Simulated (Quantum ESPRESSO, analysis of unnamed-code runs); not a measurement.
**Vibrations at H_O in SiO2 (P4_2/mnm) from displaced atoms (Quantum ESPRESSO)**

The cell holds 96 atoms: 32 Si, 63 O and 1 H. Cell: a = 9.957 Å, b = 9.957 Å, c = 11.868 Å, α = 53.4°, β = 53.4°, γ = 73.2°. It derives from SiO2. Nearest the centre at fractional (0.528, 0.722, 0.375): H81 at 0.09 Å, Si74 at 1.83 Å, Si85 at 1.84 Å, Si28 at 2.01 Å, O83 at 2.30 Å, O55 at 2.48 Å, O44 at 2.48 Å, O53 at 2.49 Å. The cell carries charge +1.

| Quantity | Value |
| --- | --- |
| method | Quantum ESPRESSO plane-wave DFT, PBEsol, GBRV 1.5 PBEsol potentials; relaxation of all atoms of a defect supercell at fixed charge in a uniform background (and 2 further levels or steps) |
| program | Quantum ESPRESSO 7.5 and analysis of the unnamed code runs 0.2.0 |
| settings of one run | cutoff 612.256 eV, 261 bands, valence Si: 4.0, O: 6.0, H: 1.0 e, potential kinds Si: us, O: us, H: us |
| cost | 25 runs, 35 min in all on 4 MPI ranks of Arm Neoverse V1, shared host (the runs of this entry) |
| notes | The cell carries charge +1 in a uniform background. Limits: harmonic modes at zero temperature, one cell at the zone centre, and PBEsol’s own bond lengths, which move frequencies by a few per cent; hydrogen in a bridge or a short hydrogen bond is strongly anharmonic, and modes on the outer displaced atoms depend on the cut. |
| atoms displaced | 4 |
| highest modes | 1426, 1132, 982, 668 cm⁻¹ |
| highest mode lies on | H81, share 0.99 |

The highest mode lies at 1426 cm⁻¹, with a share of 0.99 on H81. In the relaxed cell the nearest neighbours of H81 are Si74 at 1.78 Å, Si85 at 1.78 Å and Si28 at 2.10 Å.

[Hosts, paths, dates, database ids (printed as entryN), source tags and the programs' standing remarks are cut or masked in the printed files.]
